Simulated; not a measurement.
# LiBe6Si (built on the sites of a database entry of LiCa6Ge): phonon inputs changed, part 2 of 2

Wanted: the effect of changed and faulty phonon settings on LiBe6Si (built on the sites of a database entry of LiCa6Ge).

DFT PBEsol, scalar-relativistic, plane waves, norm-conserving pseudopotentials.

So far, highest frequency on the path or at a solved wavevector (cm⁻¹): step 3 (phonons on a q mesh) 622.

The structure was built from a prototype and need not be the compound's stable phase.

## Step 4: Test: one atom moved

The change under test: one atom moved. Away from rest the second derivatives are not those of a minimum. Against the base run the input also has no q mesh and a cap on SCF iterations.

File input.yaml:

```yaml
crystal:
  lattice:
    - [0.0, 3.3456654418, 3.3456654418]
    - [3.3456654418, 0.0, 3.3456654418]
    - [3.3456654418, 3.3456654418, 0.0]
  atoms:
    - { symbol: Li, position: [0.4880442319, 0.5119557681, 0.5119557681] }
    - { symbol: Be, position: [0.5, 0.0, 0.0] }
    - { symbol: Be, position: [0.5, 0.5, 0.0] }
    - { symbol: Be, position: [0.0, 0.5, 0.5] }
    - { symbol: Be, position: [0.0, 0.0, 0.5] }
    - { symbol: Be, position: [0.0, 0.5, 0.0] }
    - { symbol: Be, position: [0.5, 0.0, 0.5] }
    - { symbol: Si, position: [0.0, 0.0, 0.0] }
kpoints:
  mp_grid: { grid: [12, 12, 12] }
hamiltonian:
  xc: pbesol
  pseudopotentials: { kind: nc }
scf:
  occupations: { method: methfessel_paxton, width: 0.2 }
  max_iter: 70
output:
  eigenvalues: true
phonons:
  method: dfpt
```

Run with:

```console
$ dft run input.yaml --threads 8 --pin off --max-ram 14336MiB --backend cpu --events-out ev --progress --plain --runs-dir out
```

Numbers of over 12 decimals in the logs are rounded to 6 here.

Output:

```text
Engine: dft, aarch64-unknown-linux-gnu
Pseudopotentials: kind: nc
Pseudopotential: Li, nc, valence charge 3, recommended cutoff 1006.821291 eV (normal), Li.nc.paw (PseudoDojo's, or run here from an input of PseudoDojo's: the run reads no file of this project's for it)
Pseudopotential: Be, nc, valence charge 4, recommended cutoff 1197.300995 eV (normal), Be.nc.paw (PseudoDojo's, or run here from an input of PseudoDojo's: the run reads no file of this project's for it)
Pseudopotential: Si, nc, valence charge 4, recommended cutoff 489.804952 eV (normal), Si.nc.paw (PseudoDojo's, or run here from an input of PseudoDojo's: the run reads no file of this project's for it)
Functional definition: PBEsol
  exchange = pbesol_x
  correlation = pbesol_c
Crystal: 8 atoms, lattice volume = 74.899 Å³
Basis set: ecut = 1197.300995 eV, 7119 PW (Γ), exchange–correlation on 108×108×108 points (8 copies of the dense FFT grid, shifted against one another)
Bands: 24, of which v1, the nominal top of the filled ones, is band 16 counted from 1 (15 counted from 0)
Symmetry: 8 space group operations
k-points: 868 of 1728 (irreducible under 1 space group operation, time reversal used)
Non-local potential: Li, projectors of the file, l = 0: 2, l = 1: 2
Non-local potential: Be, projectors of the file, l = 0: 2, l = 1: 2
Non-local potential: Si, projectors of the file, l = 0: 2, l = 1: 2, l = 2: 2
Initial density: superposition of atomic densities (chi_scale 0.1, normalization cell, long waves kept (reshape's long-wave potential 0.00 eV rms))
Initial wavefunctions: pseudopotential atomic-orbital guess
Functional: x = pbesol(κ = 0.804, μ = 0.123457), c = pbesol(β = 0.046)
SCF iter   1: F=—  HF=-2574.652962 eV  |F-HF|=—  |Δ(HF+E_count)|=         —  Δρ=3.38e-2  dr2=1.01e0  ethr=3.10e-3  ⟨swp⟩=6.6  Hψ=116126  notcnv=0
preconditioner: auto → Kerker (q_TF=auto, 2.355 Å⁻¹)  [metal: Δε(μ)=0.041 eV  Ē_g=8.703 eV  σ=0.200 eV  W_gap=0.17  n_scr=14 (ndim 8)  ℏωp=17.7 eV  f_vac=0.000  D(μ)=2.63/eV (n_scr^D=14)]
SCF iter   2: F=—  HF=-2574.427116 eV  |F-HF|=—  |Δ(HF+E_count)|=   2.26e-1  S|Δr|=    0.00e0  Δρ=1.83e-2  dr2=3.41e-1  ethr=3.10e-3  ⟨swp⟩=1.0  Hψ=27792  notcnv=0  defer=57
SCF iter   3: F=—  HF=-2574.311736 eV  |F-HF|=—  |Δ(HF+E_count)|=   1.15e-1  S|Δr|=    0.00e0  Δρ=2.19e-3  dr2=3.58e-3  ethr=1.10e-3  ⟨swp⟩=2.0  Hψ=31722  notcnv=0  defer=57
SCF iter   4: F=—  HF=-2574.310407 eV  |F-HF|=—  |Δ(HF+E_count)|=   1.33e-3  S|Δr|=    0.00e0  Δρ=3.95e-4  dr2=1.53e-4  ethr=1.15e-5  ⟨swp⟩=2.0  Hψ=27960  notcnv=0  defer=450
SCF iter   5: F=—  HF=-2574.310374 eV  |F-HF|=—  |Δ(HF+E_count)|=   3.26e-5  S|Δr|=    0.00e0  Δρ=7.96e-5  dr2=4.09e-6  ethr=4.95e-7  ⟨swp⟩=2.0  Hψ=25931  notcnv=0  defer=450
SCF iter   6: F=—  HF=-2574.310360 eV  |F-HF|=—  |Δ(HF+E_count)|=   1.40e-5  S|Δr|=    0.00e0  Δρ=5.00e-6  dr2=1.56e-8  ethr=1.32e-8  ⟨swp⟩=2.0  Hψ=27368  notcnv=0  defer=450
SCF iter   7: F=—  HF=-2574.310328 eV  |F-HF|=—  |Δ(HF+E_count)|=   3.27e-5  S|Δr|=    0.00e0  Δρ=8.89e-7  dr2=5.98e-10  ethr=5.03e-11  ⟨swp⟩=2.0  Hψ=27313  notcnv=0  defer=1664
SCF iter   8: F=-2574.310328 eV  HF=-2574.310328 eV  |F-HF|=2.27e-12  |Δ(HF+E_count)|=  1.35e-10  S|Δr|=    0.00e0  Δρ=1.18e-7  dr2=8.24e-12  ethr=1.00e-12  ⟨swp⟩=11.1  Hψ=122460  notcnv=0
SCF 1 converged in 8 iterations: F = -2574.310328 eV  dr2 = 8.24e-12
DFPT response loops at Γ: preconditioner auto → Kerker (q_TF=auto, 2.355 Å⁻¹) (partly filled bands, converged f_vac=0.000); β = 1.00, the filter's whole step (`scf.mixing.beta` (0.50) is not read by the response loops under this deck's `scf.mixing.preconditioner`; to damp them name `kerker` or `kerker_dos`, under which they read `scf.mixing.beta`, and type it under 1.00, their step now; both keys bind the ground state too); Broyden in place of MSR1
```

It took 4.7 min on 8 threads of Arm Neoverse V2, shared host; peak memory 7 GiB.

The run was cut off at the time limit after its SCF cycle had converged; no result of it is taken.

The program's message: “Warning: RAYON_NUM_THREADS=8 ignor”

The fault put into the input: an atom off its rest position.

## Step 5: Test: listed wavevectors

The change under test: listed wavevectors. Wavevectors can be solved one by one, with no interpolation.

input.yaml: that of step 4 with these lines changed.

```diff
@@ -6,3 +6,3 @@
   atoms:
-    - { symbol: Li, position: [0.4880442319, 0.5119557681, 0.5119557681] }
+    - { symbol: Li, position: [0.5, 0.5, 0.5] }
     - { symbol: Be, position: [0.5, 0.0, 0.0] }
@@ -21,3 +21,2 @@
   occupations: { method: methfessel_paxton, width: 0.2 }
-  max_iter: 70
 output:
@@ -26 +25,2 @@
   method: dfpt
+  qpoints: [[0.5, 0, 0], [0.5, 0.5, 0], [0.25, 0, 0]]
```

Output:

```text
Engine: dft, aarch64-unknown-linux-gnu
Pseudopotentials: kind: nc
Pseudopotential: Li, nc, valence charge 3, recommended cutoff 1006.821291 eV (normal), Li.nc.paw (PseudoDojo's, or run here from an input of PseudoDojo's: the run reads no file of this project's for it)
Pseudopotential: Be, nc, valence charge 4, recommended cutoff 1197.300995 eV (normal), Be.nc.paw (PseudoDojo's, or run here from an input of PseudoDojo's: the run reads no file of this project's for it)
Pseudopotential: Si, nc, valence charge 4, recommended cutoff 489.804952 eV (normal), Si.nc.paw (PseudoDojo's, or run here from an input of PseudoDojo's: the run reads no file of this project's for it)
Functional definition: PBEsol
  exchange = pbesol_x
  correlation = pbesol_c
Crystal: 8 atoms, lattice volume = 74.899 Å³
Basis set: ecut = 1197.300995 eV, 7119 PW (Γ), exchange–correlation on 108×108×108 points (8 copies of the dense FFT grid, shifted against one another)
Bands: 24, of which v1, the nominal top of the filled ones, is band 16 counted from 1 (15 counted from 0)
Symmetry: 48 space group operations
k-points: 72 of 1728
Non-local potential: Li, projectors of the file, l = 0: 2, l = 1: 2
Non-local potential: Be, projectors of the file, l = 0: 2, l = 1: 2
Non-local potential: Si, projectors of the file, l = 0: 2, l = 1: 2, l = 2: 2
Initial density: superposition of atomic densities (chi_scale 0.1, normalization cell, long waves kept (reshape's long-wave potential 0.00 eV rms))
Initial wavefunctions: pseudopotential atomic-orbital guess
Functional: x = pbesol(κ = 0.804, μ = 0.123457), c = pbesol(β = 0.046)
SCF iter   1: F=—  HF=-2574.670140 eV  |F-HF|=—  |Δ(HF+E_count)|=         —  Δρ=3.36e-2  dr2=9.90e-1  ethr=3.10e-3  ⟨swp⟩=6.5  Hψ=9582  notcnv=0
preconditioner: auto → Kerker (q_TF=auto, 2.355 Å⁻¹)  [metal: Δε(μ)=0.044 eV  Ē_g=8.706 eV  σ=0.200 eV  W_gap=0.19  n_scr=14 (ndim 8)  ℏωp=17.7 eV  f_vac=0.000  D(μ)=2.63/eV (n_scr^D=14)]
SCF iter   2: F=—  HF=-2574.448099 eV  |F-HF|=—  |Δ(HF+E_count)|=   2.22e-1  S|Δr|=    0.00e0  Δρ=1.82e-2  dr2=3.34e-1  ethr=3.10e-3  ⟨swp⟩=1.0  Hψ=2307  notcnv=0  defer=8
SCF iter   3: F=—  HF=-2574.334749 eV  |F-HF|=—  |Δ(HF+E_count)|=   1.13e-1  S|Δr|=    0.00e0  Δρ=2.18e-3  dr2=3.59e-3  ethr=1.08e-3  ⟨swp⟩=2.0  Hψ=2625  notcnv=0  defer=8
SCF iter   4: F=—  HF=-2574.333403 eV  |F-HF|=—  |Δ(HF+E_count)|=   1.35e-3  S|Δr|=    0.00e0  Δρ=3.93e-4  dr2=1.47e-4  ethr=1.16e-5  ⟨swp⟩=2.0  Hψ=2409  notcnv=0  defer=57
SCF iter   5: F=—  HF=-2574.333376 eV  |F-HF|=—  |Δ(HF+E_count)|=   2.63e-5  S|Δr|=    0.00e0  Δρ=7.96e-5  dr2=3.94e-6  ethr=4.73e-7  ⟨swp⟩=2.0  Hψ=2161  notcnv=0  defer=57
SCF iter   6: F=—  HF=-2574.333353 eV  |F-HF|=—  |Δ(HF+E_count)|=   2.31e-5  S|Δr|=    0.00e0  Δρ=4.91e-6  dr2=1.44e-8  ethr=1.27e-8  ⟨swp⟩=2.0  Hψ=2273  notcnv=0  defer=57
SCF iter   7: F=—  HF=-2574.333322 eV  |F-HF|=—  |Δ(HF+E_count)|=   3.11e-5  S|Δr|=    0.00e0  Δρ=8.65e-7  dr2=5.28e-10  ethr=4.65e-11  ⟨swp⟩=2.0  Hψ=2272  notcnv=0  defer=134
SCF iter   8: F=-2574.333322 eV  HF=-2574.333322 eV  |F-HF|=1.36e-12  |Δ(HF+E_count)|=  1.34e-10  S|Δr|=    0.00e0  Δρ=9.69e-8  dr2=5.74e-12  ethr=1.00e-12  ⟨swp⟩=10.8  Hψ=10099  notcnv=0
SCF 1 converged in 8 iterations: F = -2574.333322 eV  dr2 = 5.74e-12
NSCF: frozen V_eff on 72 k-points
NSCF: frozen V_eff on 476 k-points
DFPT response loops at q = (0, 0, 0) (fractional): preconditioner auto → Kerker (q_TF=auto, 2.355 Å⁻¹) (partly filled bands, converged f_vac=0.000); β = 1.00, the filter's whole step (`scf.mixing.beta` (0.50) is not read by the response loops under this deck's `scf.mixing.preconditioner`; to damp them name `kerker` or `kerker_dos`, under which they read `scf.mixing.beta`, and type it under 1.00, their step now; both keys bind the ground state too); Broyden in place of MSR1
NSCF: frozen V_eff on 1736 k-points
DFPT response loops at q = (0.5, 0, 0) (fractional): mixed as the last ones told, above
phonons.qpoints, q = [0.5, 0, 0]: its response loops start from zero, take more passes and end by a threshold: the memory limit or budget leaves too little room for the subspace of the ground state's own states beside the solves, or none could be made (phonons.method)
```

It took 4.7 min on 8 threads; peak memory 9.4 GiB.

The run was cut off at the time limit after its SCF cycle had converged; no result of it is taken.

The program's message: “Warning: RAYON_NUM_THREADS=8 ignor”

## Step 6: What came out

```yaml
highest_optical_mode_at_the_zone_centre_no_lo_to_term_base: 622 cm⁻¹
lowest_optical_zone_centre_mode_base: 236 cm⁻¹
```

What this shows: With one atom moved the run was stopped at its time limit after 283 s, which says nothing on the setting. With listed wavevectors the run was stopped at its time limit after 284 s, which says nothing on the setting. With no gap, or one that is small against the smearing, the frequencies hang on the k mesh and the smearing, most of all near Kohn anomalies. The phonon runs are without spin polarisation, although the cell has an odd electron count. A phonon run warned that its eigensolver left some bands unconverged in a pass. The starting cell was built on a prototype and not taken from a measurement, so the phase need not exist. These are harmonic frequencies at zero temperature: anharmonic shifts, linewidths and thermal expansion are left out.

[Logs are printed without paths, hosts, clocks, repeated set-up lines and the standing remarks that a program may print on its own settings, such as how far it seeks lower states.]

[Hosts, paths, dates, database ids (printed as entryN), source tags and the programs' standing remarks are cut or masked in the printed files.]
